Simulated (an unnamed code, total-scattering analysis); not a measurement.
## Worked example: from partials to totals in amorphous As2Se3

A simulated model of amorphous As2Se3 at 300 K, fixed volume (mean pressure 0.6 GPa), from ab initio molecular dynamics with the unnamed code (PBE, plane waves, PAW set soft_1, Langevin thermostat, no spin, fixed volume). The average runs over 2.97 ps of 65 atoms, so shells between rare elements are rough. Mean temperature 304 K, largest m.s.d. 0.20 Å², energy drift +1 meV an atom (last third less first, no steady trend), Langevin friction 10 ps⁻¹; the first quarter of the run is discarded. Preparation: atoms packed at random with minimum distances, then 2.4 ps at 1500 K, 2.2 ps at 930 K and 2.2 ps at 500 K with a cheaper basis and a friction of 10 ps⁻¹ (mean temperature of the first stage 1488 K), too short to forget the start in full. So short a stretch relaxes bonds and nearest shells but still remembers its start. It is rigid on the time of the run. Its As–As bonds (1.0 per As) come largely from the quick preparation; the real material is better ordered chemically. A cell quenched within picoseconds keeps more over- and under-coordinated atoms than a real glass or film, so this is a model of such a quench. Atom fractions As 0.4000, Se 0.6000; masses As 74.922, Se 78.971 u; density 4.5500 g/cm³; coherent lengths As 6.58, Se 7.97 fm. Faber–Ziman partials at a few Q:

| Q (Å⁻¹) | S As–Se | S Se–Se | S As–As |
| --- | --- | --- | --- |
| 2.10 | 1.070 | 1.591 | 1.333 |
| 3.60 | 1.204 | 1.390 | 1.264 |

The pair function g(AsSe), r in Å, every 0.06 Å up to its first minimum: 2.25 0.05, 2.31 0.69, 2.37 3.16, 2.43 5.38, 2.49 5.10, 2.55 3.23, 2.61 1.74, 2.67 0.86, 2.73 0.53, 2.79 0.35.

**Tasks.** (a) The number density. (b) The neutron weights. (c) The neutron S(Q) at the listed Q. (d) The Bhatia–Thornton terms S_NN and S_CC there. (e) The number of Se around As.

(a) The mean mass is 0.4000×74.922 + 0.6000×78.971 = 77.351 u, so ρ₀ = 4.5500/(77.351 × 1.66054) = 0.03542 Å⁻³.

(b) ⟨b⟩ = 0.4000×6.58 + 0.6000×7.97 = 7.414 fm. The weight of a pair is ci cj bi bj (2 − δij)/⟨b⟩²: As–Se 0.458, Se–Se 0.416, As–As 0.126; they sum to 1.000.

(c) S = 1 + Σ w (Sij − 1). At 2.10 Å⁻¹: 1 + 0.032 + 0.246 + 0.042 = 1.320; Se–Se pushes up most. At 3.60 Å⁻¹: 1 + 0.093 + 0.162 + 0.033 = 1.288; Se–Se pushes up most.

(d) S_NN = c₁²S₁₁ + c₂²S₂₂ + 2c₁c₂S₁₂ and S_CC = c₁c₂[1 + c₁c₂(S₁₁ + S₂₂ − 2S₁₂)], with 1 = As: 2.10 Å⁻¹: S_NN = 1.30, S_CC/(c₁c₂) = 1.19; 3.60 Å⁻¹: S_NN = 1.28, S_CC/(c₁c₂) = 1.06. A random mixture has S_CC/(c₁c₂) = 1; a value well above it means concentration waves of period 2π/Q: alternation near the main peak or below it, clustering toward Q = 0.

(e) n = 4πρ₀ c(Se) Σ r² g Δr. The sum Σ r² g over the listed points is 130.7 Å², so n = 4π × 0.03542 × 0.6000 × 130.7 × 0.06 = 2.10; counting pairs in the frames up to 2.82 Å gives 2.10. By balance, each Se has n c(As)/c(Se) = 1.40 As.

Measured cost of this study's runs, whether or not they are used above (unnamed code, PBE, As2Se3, 65 atoms, k-mesh 1×1×1), all on 1 × NVIDIA GB200 (shared by up to 3 runs) with 16 threads of Arm Neoverse V2, shared host:

| run | cutoff | wall time |
| --- | --- | --- |
| dynamics of 689 steps | 300 eV | 5.5 min |
| dynamics of 628 steps | 300 eV | 5.4 min |
| dynamics of 621 steps | 300 eV | 4.7 min |
| dynamics of 1500 steps | 420 eV | 16 min |
